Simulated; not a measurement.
# Electroresistance of TaC/ZnO/NbC, part 3 of 6

Both polarities of the barrier in TaC/ZnO/NbC, relaxed and compared. The lower electrode is TaC rock salt(111), the upper one NbC rock salt(111); the barrier is ZnO wurtzite(0001) (whole bilayers). In the first transport cell, after relaxation, the nearest pair of electrode and barrier is Ta–O at 2.08 Å, along the normal, at the lower face and C–Zn at 2.02 Å, along the normal, at the upper one. All share a net of side 3.168 Å, which strains the lower electrode by +0.0 %, the upper one by -0.4 % and the barrier by -3.7 %, against typed lattice constants near PBE's. The first steps treat the bulk electrodes alone.

PBE DFT, plane waves, PAW files (the session's first sound run).

So far. Step 4 (Relaxing the interfaces, box 37 Å, polarity O face on …): The largest force component on a free atom ends at 0.016 eV/Å. At one or more of this run's solves the program warned of density in the dipole ramp over its bound, where dipole, forces and levels can be off.

### 5. Transmission over a wide range of energy, polarity O face on the lower electrode, gap between the electrodes 13.17 Å

This step: PBE DFT, plane waves, PAW files; ballistic transmission by layer matching between semi-infinite leads.

System of this step: TaC/ZnO/NbC. The cell holds 38 atoms: 8 Ta, 15 C, 4 O, 4 Zn and 7 Nb. Its edges and angles: a = 3.168 Å, b = 3.168 Å, c = 62.866 Å, α = 90.0°, β = 90.0°, γ = 120.0°. Regions: left electrode, 15 atoms (8 Ta and 7 C); barrier, 8 atoms (4 O and 4 Zn); right electrode, 15 atoms (8 C and 7 Nb). Vacuum lies along c.

The relaxed core is set between ideal electrode layers (this cell holds 8 atomic planes between the electrodes; where that differs from the relaxed slab, whole periods were copied in or cut out without a new relaxation), which the solver continues as semi-infinite leads. A wide energy window on a coarse mesh (12×12) shows where the Fermi level lies against the barrier's bands; the projected density of states shows how far the metals' states reach in.

The input, input.yaml:

```yaml
crystal:
  lattice:
    - [3.168, 0.0, 0.0]
    - [-1.584, 2.7435684792, 0.0]
    - [0.0, 0.0, 62.8658766811]
  atoms:
    - { symbol: Ta, position: [0.33333333, 0.66666667, 0.1113481648] }
    - { symbol: C, position: [0.66666667, 0.33333333, 0.1318846651] }
    - { symbol: Ta, position: [0.0, 0.0, 0.1524211654] }
    - { symbol: C, position: [0.33333333, 0.66666667, 0.1729576656] }
    - { symbol: Ta, position: [0.66666667, 0.33333333, 0.1934941659] }
    - { symbol: C, position: [0.0, 0.0, 0.2140306661] }
    - { symbol: Ta, position: [0.33333333, 0.66666667, 0.2345671664] }
    - { symbol: C, position: [0.66666667, 0.33333333, 0.2551036666] }
    - { symbol: Ta, position: [0.0, 0.0, 0.2756401669] }
    - { symbol: C, position: [0.33333333, 0.66666667, 0.2961766671] }
    - { symbol: Ta, position: [0.66666667, 0.33333333, 0.3167131674] }
    - { symbol: C, position: [0.0, 0.0, 0.3372496676] }
    - { symbol: Ta, position: [0.33333333, 0.66666667, 0.3577861679] }
    - { symbol: C, position: [0.66666667, 0.33333333, 0.3783226681] }
    - { symbol: Ta, position: [0.0, 0.0, 0.395157217] }
    - { symbol: O, position: [0.0, 0.0, 0.4282063651] }
    - { symbol: Zn, position: [0.33333333, 0.66666667, 0.441232968] }
    - { symbol: O, position: [0.33333333, 0.66666667, 0.4719429622] }
    - { symbol: Zn, position: [0.0, 0.0, 0.4848881063] }
    - { symbol: O, position: [0.0, 0.0, 0.5157122638] }
    - { symbol: Zn, position: [0.33333333, 0.66666667, 0.5284796961] }
    - { symbol: O, position: [0.33333333, 0.66666667, 0.5593351121] }
    - { symbol: Zn, position: [0.0, 0.0, 0.5725620281] }
    - { symbol: C, position: [0.0, 0.0, 0.6046325407] }
    - { symbol: Nb, position: [0.33333333, 0.66666667, 0.6207377169] }
    - { symbol: C, position: [0.66666667, 0.33333333, 0.6413464952] }
    - { symbol: Nb, position: [0.0, 0.0, 0.6619552735] }
    - { symbol: C, position: [0.33333333, 0.66666667, 0.6825640519] }
    - { symbol: Nb, position: [0.66666667, 0.33333333, 0.7031728302] }
    - { symbol: C, position: [0.0, 0.0, 0.7237816085] }
    - { symbol: Nb, position: [0.33333333, 0.66666667, 0.7443903868] }
    - { symbol: C, position: [0.66666667, 0.33333333, 0.7649991652] }
    - { symbol: Nb, position: [0.0, 0.0, 0.7856079435] }
    - { symbol: C, position: [0.33333333, 0.66666667, 0.8062167218] }
    - { symbol: Nb, position: [0.66666667, 0.33333333, 0.8268255002] }
    - { symbol: C, position: [0.0, 0.0, 0.8474342785] }
    - { symbol: Nb, position: [0.33333333, 0.66666667, 0.8680430568] }
    - { symbol: C, position: [0.66666667, 0.33333333, 0.8886518352] }
kpoints:
  mp_grid: { grid: [12, 12, 1] }
scf:
  occupations: { method: fermi_dirac, width: 0.1 }
  max_iter: 150
hamiltonian:
  xc: pbe
output:
  transmission:
    kmesh: [12, 12]
    e_range: [-4, 2]
    de: 0.1
    leads: [[6, 8], [30, 32]]
  dos: { projected: true, e_range: [-6, 5], de: 0.05 }
  write_potential: true
  write_density: true
  volumetric_format: npy
  elf: true
```

On the command line:

```
dft run input.yaml --threads 4 --pin off --max-ram 10240MiB --backend cpu --events-out ev --progress --plain --runs-dir out
```

Numbers of over 12 decimals in the logs are rounded to 6 here.

The log of the run:

```text
[...]
Crystal: 38 atoms, lattice volume = 546.407 Å³
Basis set: ecut = 420 eV, 10603 PW (Γ)
Bands: 202, of which v1, the nominal top of the filled ones, is band 164 counted from 1 (163 counted from 0)
Symmetry: 6 space group operations
[...]
k-points: 19 of 144 (time reversal used)
[...]
SCF iter   1: F=—  HF=-130645.720649 eV  |F-HF|=—  |Δ(HF+E_count)|=         —  Δρ=1.51e-2  dr2=1.38e2  ethr=1.77e-3  ⟨swp⟩=9.1  Hψ=18796  notcnv=0  defer=8
[...]
SCF iter  11: F=-130644.836386 eV  HF=-130644.836386 eV  |F-HF|=1.18e-8  |Δ(HF+E_count)|=   1.04e-8  Δρ=1.85e-6  dr2=2.53e-8  ethr=3.06e-11  ⟨swp⟩=3.2  Hψ=8457  notcnv=0
SCF 1 converged in 11 iterations: F = -130644.836386 eV  dr2 = 2.53e-8
[...]
transmission: 107 of 1064 steps passed
transmission: 213 of 1064 steps passed
[...]
transmission: 1064 of 1064 steps passed
WARN: The output density's exchange-correlation potential varies sharply where the density is thin. Do not read a vacuum level from v_tot or v_xc, or from such a field of the output density. On a cell that repeats whose density bears no net charge and no dipole along the vacuum's axis use v_es (v_loc + v_h of the components); under efield.dipole_correction with no amplitude use v_es + v_field, which holds any externa [...]
SCF converged after 11 iterations
Free energy (F): -130644.836386 eV
[...]
Internal energy: -130644.415631 eV  (E = F + TS)
E sigma→0 (E₀):  -130644.626008 eV
Entropy (-TS):   -0.420755 eV (-11.073 meV/atom)
Fermi energy:    12.104390 eV
[...]
--- Band table (eV; the first three rows and the last of 19) ---
  k-point 0: bands = [... 160 lower, 11.5527, 11.5977, 11.6422, 11.6422, 11.8433, 11.8433, 11.9773, 12.1242, ... 34 higher]
  k-point 1: bands = [... 160 lower, 11.4862, 11.5804, 11.6515, 11.7467, 11.9066, 12.0612, 12.1392, 12.1621, ... 34 higher]
  k-point 2: bands = [... 160 lower, 11.4100, 11.5312, 11.6754, 11.7286, 11.9729, 12.0006, 12.0359, 12.2834, ... 34 higher]
  k-point 18: bands = [... 160 lower, 12.7544, 12.8559, 12.9331, 12.9766, 12.9790, 12.9798, 13.1277, 13.3363, ... 34 higher]
--- Transmission ---
  basis      : 85 plane waves across, 56 finite elements along
  points     : 19, standing for a mesh of 12 x 12
  energies   : 61 from -4.000000 to 2.000000 eV about the Fermi level, 0.100000 eV apart; the leads are filled to 0.000000 eV, and channels, transmission and decay are at 0.000000 eV
  crystal 0  : Ta1C1, at the sites [6, 8], period 2.5821 Å, over 18.07 Å; its Hamiltonian steps by up to 36.4 meV: too much for a lead, lay more layers or, if its atoms are ordered, name the step of that order
    offset         : up to 0.0000 Å between an atom of the period and one for which it stands
    channels       : 1.208333e0 a spin
    conductance    : none, the energies end too early or step too widely for 300 K: set another output.transmission.e_range or a lower de, or, where they end at an eighth of basis.ecutwfc, a higher one
    slowest decay  : 0.2710 /Å at (0.3333, 0.3333)
  crystal 1  : C1Nb1, at the sites [30, 32], period 2.5912 Å, over 18.14 Å; its Hamiltonian steps by up to 66.1 meV: too much for a lead, lay more layers or, if its atoms are ordered, name the step of that order
[...]
channels       : 1.333333e0 a spin
[...]
slowest decay  : 0.3313 /Å at (0.3333, 0.3333)
  junction   : crystal 0 to crystal 1, 17.21 to 46.91 Å
    transmission   : 3.120569e-2 a spin
[...]
```

Elapsed: 3.8 min, on 4 threads of Arm Neoverse V1, shared host; peak memory 3.9 GiB; 15 min of CPU time.

The column dr2 measures how far the density is from self-consistency, as an energy; F and HF (Harris–Foulkes) agree once it is small.

This run has no spin polarisation although its electron count is odd.

Numbers from this step:

* free energy: -130644.8364 eV
* Fermi energy: 12.10 eV
* level to which the leads are filled: 0 eV from the Fermi level
* transmission at the Fermi level (a spin, zone mean): 0.03121
* channels of the lower lead: 1.208
* channels of the upper lead: 1.333
* potential step in the lower lead: 36.4 meV
* potential step in the upper lead: 66.1 meV

One spin. Transmission, zone mean against energy, zero at the Fermi level:

```csv
energy (eV),"transmission, zone mean"
-4.00,0.0758
-3.80,0.169
-3.70,0.0723
-3.40,0.161
-3.30,0.162
-3.10,0.0262
-2.90,0.0322
-2.60,0.0193
-2.30,0.00121
-2.00,0.00199
-1.70,3.5e-4
-1.40,7.1e-5
-1.10,1.0e-5
-0.90,4.9e-5
-0.60,2.7e-4
-0.30,6.6e-4
0.00,0.0312
0.30,0.00864
0.60,0.0233
0.90,0.0150
1.10,0.0245
1.30,0.0688
1.40,0.0446
1.70,0.0734
2.00,0.0409
```

One spin. The open channels, zone mean by energy, zero at the Fermi level:

```csv
energy (eV),lower lead,upper lead
-4.00,1.5,2.02
-3.80,1.33,1.54
-3.60,1.29,1.5
-3.40,1.25,1.29
-3.20,1,1.17
-3.00,0.833,1
-2.80,0.792,0.875
-2.60,0.625,0.792
-2.30,0.417,0.625
-2.10,0.292,0.417
-1.90,0.375,0.417
-1.70,0.542,0.375
-1.50,0.583,0.542
-1.30,0.861,0.562
-1.10,0.938,0.729
-0.90,0.938,0.938
-0.70,1.05,1.05
-0.50,1.17,1.01
-0.30,1.17,1.13
-0.10,1.21,1.25
0.00,1.21,1.33
0.10,1.38,1.38
0.30,1.46,1.38
0.60,1.42,1.39
0.80,1.68,1.64
1.00,1.72,1.76
1.20,1.93,1.81
1.40,1.89,1.51
1.60,1.81,1.81
1.80,1.97,2.14
2.00,2.26,2.37
```

Transmission over k1 and k2. At 0.0000 eV from the Fermi level; zeros and values more than six decades under the largest are shown at that floor.

log10 of the mean of each cell; the least values stand at a floor. Values, 12 rows by 12 columns:
```
-4.3 -3.5 -3.8 -4.9 -4.9 -3.8 -3.5 -4.3 -4.4 -6.1 -6.1 -4.4
-4.5 -3.8 -4.0 -5.2 -4.7 -5.2 -4.0 -3.8 -4.5 -6.1 -6.1 -6.1
-5.6 -4.9 -5.2 -6.1 -6.1 -6.1 -6.1 -5.2 -4.9 -5.6 -6.1 -6.1
-4.5 -4.9 -4.7 -6.1 -5.5 -3.6 -5.5 -6.1 -4.7 -4.9 -4.5 -4.4
-4.3 -3.8 -5.2 -6.1 -3.6 -0.1 -0.1 -3.6 -6.1 -5.2 -3.8 -4.3
-5.9 -3.5 -4.0 -6.1 -5.5 -0.1 -0.6 -0.1 -5.5 -6.1 -4.0 -3.5
-4.3 -4.3 -3.8 -5.2 -6.1 -3.6 -0.1 -0.1 -3.6 -6.1 -5.2 -3.8
-4.5 -4.4 -4.5 -4.9 -4.7 -6.1 -5.5 -3.6 -5.5 -6.1 -4.7 -4.9
-5.6 -6.1 -6.1 -5.6 -4.9 -5.2 -6.1 -6.1 -6.1 -6.1 -5.2 -4.9
-4.5 -6.1 -6.1 -6.1 -4.5 -3.8 -4.0 -5.2 -4.7 -5.2 -4.0 -3.8
-4.3 -4.4 -6.1 -6.1 -4.4 -4.3 -3.5 -3.8 -4.9 -4.9 -3.8 -3.5
-5.9 -4.3 -4.5 -5.6 -4.5 -4.3 -5.9 -4.3 -4.5 -5.6 -4.5 -4.3
```
Columns: k1 (b1) from -0.5 to 0.417; rows upwards: k2 (b2) from -0.5 to 0.417.

Open channels of the lower lead over k1 and k2. At 0.0000 eV from the Fermi level.

Ten even steps from '_' (0.00) to '@' (3.00):
```
------****--------------
--------------------__--
****------------****----
--**----**--**----**----
----------****----------
--------****@@****------
------------****--------
------**----**--**----**
**----****------------**
----__------------------
----------------****----
------**----------**----
```
Columns: k1 (b1) from -0.5 to 0.417; rows upwards: k2 (b2) from -0.5 to 0.417.

Open channels of the upper lead over k1 and k2. At 0.0000 eV from the Fermi level.

Values, 12 rows by 12 columns:
```
1.00 1.00 1.00 2.00 2.00 1.00 1.00 1.00 1.00 1.00 1.00 1.00
1.00 1.00 1.00 2.00 1.00 2.00 1.00 1.00 1.00 1.00 0.00 1.00
2.00 2.00 2.00 1.00 1.00 1.00 1.00 2.00 2.00 2.00 1.00 1.00
1.00 2.00 1.00 1.00 2.00 2.00 2.00 1.00 1.00 2.00 1.00 1.00
1.00 1.00 2.00 1.00 2.00 2.00 2.00 2.00 1.00 2.00 1.00 1.00
1.00 1.00 1.00 1.00 2.00 2.00 3.00 2.00 2.00 1.00 1.00 1.00
1.00 1.00 1.00 2.00 1.00 2.00 2.00 2.00 2.00 1.00 2.00 1.00
1.00 1.00 1.00 2.00 1.00 1.00 2.00 2.00 2.00 1.00 1.00 2.00
2.00 1.00 1.00 2.00 2.00 2.00 1.00 1.00 1.00 1.00 2.00 2.00
1.00 1.00 0.00 1.00 1.00 1.00 1.00 2.00 1.00 2.00 1.00 1.00
1.00 1.00 1.00 1.00 1.00 1.00 1.00 1.00 2.00 2.00 1.00 1.00
1.00 1.00 1.00 2.00 1.00 1.00 1.00 1.00 1.00 2.00 1.00 1.00
```
Columns: k1 (b1) from -0.5 to 0.417; rows upwards: k2 (b2) from -0.5 to 0.417.

Projected DOS an atom over height of the atomic layer and energy from the Fermi level. Layers: Ta C Ta C Ta C Ta C Ta C Ta C Ta C Ta O Zn O Zn O Zn O Zn C Nb C Nb C Nb C Nb C Nb C Nb C Nb C; projections on atoms miss part of the total, and the computed bands can run out at the top of the range; a column is the mean of 3 neighbouring layers, the last of those left over.

Ten even steps from '_' (0.01 states/eV) to '@' (2.98 states/eV), each cell a mean:
```
--::::..::______--::--::::
--..::..::______--::--::::
::..::....______::..::....
::........______....::....
........________....::....
..........______..........
..__..__..______........::
::__..__..__________..__::
::______..____........__::
::______..______..______::
..______..____::..______::
____________..--________..
____________::::________..
__________..::::________--
__________::::........____
........__--::::::........
::........--....--::::--::
--::::::----....++****++..
======++==::::..--======__
::++++==--::::..........__
::..........**++........__
............@@@@........__
```
Columns: height of the atomic layer (Å) from 8.29 to 55.2 (not evenly spaced); rows upwards: energy from the Fermi level (eV) from -6 to 2.7.

Valence density in the ca plane at fractional y = 0.000, with atoms of Ta and C and O and Zn and Nb within 0.2 Å of it. It is the smooth field of the valence electrons, not physical close to the nuclei.

Values in e/Å³, 5 rows by 16 columns, each cell a mean:
```
 0  1  1  0  0  3  2  3  1  0  1  7  1  3  0  0
 0  0  0  0  0  1  0  0  0  0  0  0  0  0  0  0
 1  0  0  1  1  0  0  0  0  0  0  0  0  0  0  0
 0  1  1  0  0  1  1  1  0  0  0  1  0  1  0  0
 0  1  1  0  0  4  2  4  2  0  2 14  2  4  0  0
```
Columns run along c (16.0 Å, from fractional 0.31 to 0.56 of the cell), rows up along a (3.2 Å). Atoms in or near the plane, at fractional coordinates: C at (0.34, 0.00), Ta at (0.40, 0.00), O at (0.43, 0.00), Zn at (0.48, 0.00), O at (0.52, 0.00).

Electrostatic potential energy in the ca plane at fractional y = 0.000, with atoms of Ta and C and O and Zn and Nb within 0.2 Å of it. With pseudopotentials it is smooth inside the atoms' cores, unlike the true potential.

Values in eV, 5 rows by 16 columns, each cell a mean:
```
-10  11   9 -23   7  11 -17 -32  -1 -15  13  12 -18  -7 -12   4
  7   7   2   9   3   6   5   1  12  10  10  14   8  10  13  10
 10   3  -4   9  -3   2   9  10  14   9   6  14  13  14  14   5
  2   9   5   5   6   8  -1  -9  10   7  11  14   1   6  10  11
-15  12   8 -35   6  11 -22 -38  -6 -26  13  11 -23 -11 -22  -1
```
Columns run along c (16.0 Å, from fractional 0.28 to 0.54 of the cell; values clipped at the 3rd and 97th percentile), rows up along a (3.2 Å). Atoms in or near the plane, at fractional coordinates: C at (0.34, 0.00), Ta at (0.40, 0.00), O at (0.43, 0.00), Zn at (0.48, 0.00), O at (0.52, 0.00).

ELF in the ca plane at fractional y = 0.000, with atoms of Ta and C and O and Zn and Nb within 0.2 Å of it. It is the smooth field of the valence electrons, not physical close to the nuclei.

Values, 5 rows by 16 columns, each cell a mean:
```
0.39 0.23 0.49 0.59 0.52 0.24 0.43 0.57 0.50 0.72 0.22 0.09 0.08 0.15 0.72 0.57
0.40 0.34 0.22 0.52 0.24 0.31 0.39 0.27 0.21 0.32 0.13 0.26 0.23 0.12 0.36 0.21
0.57 0.38 0.23 0.26 0.24 0.32 0.55 0.29 0.12 0.12 0.16 0.40 0.40 0.07 0.09 0.16
0.34 0.31 0.27 0.66 0.30 0.29 0.36 0.39 0.30 0.51 0.13 0.18 0.16 0.15 0.54 0.31
0.42 0.20 0.56 0.43 0.57 0.22 0.45 0.48 0.54 0.65 0.26 0.09 0.05 0.14 0.66 0.61
```
Columns run along c (16.0 Å, from fractional 0.28 to 0.54 of the cell), rows up along a (3.2 Å). Atoms in or near the plane, at fractional coordinates: C at (0.34, 0.00), Ta at (0.40, 0.00), O at (0.43, 0.00), Zn at (0.48, 0.00), O at (0.52, 0.00).

At the Fermi level the transmission is 0.031, as a zone mean for one spin on this coarse mesh. At the Fermi level the layers of this cell's barrier hold from 0.0023 to 0.085 states an eV and atom. In the worse lead the potential repeats within 66 meV, which the program flags as too much for a lead, so G carries that doubt.

(Part 3 of 6 ends here.)

[Logs are printed without paths, hosts, clocks, repeated set-up lines and the standing remarks that a program may print on its own settings, such as how far it seeks lower states.]

[Hosts, paths, dates, database ids (printed as entryN), source tags and the programs' standing remarks are cut or masked in the printed files.]
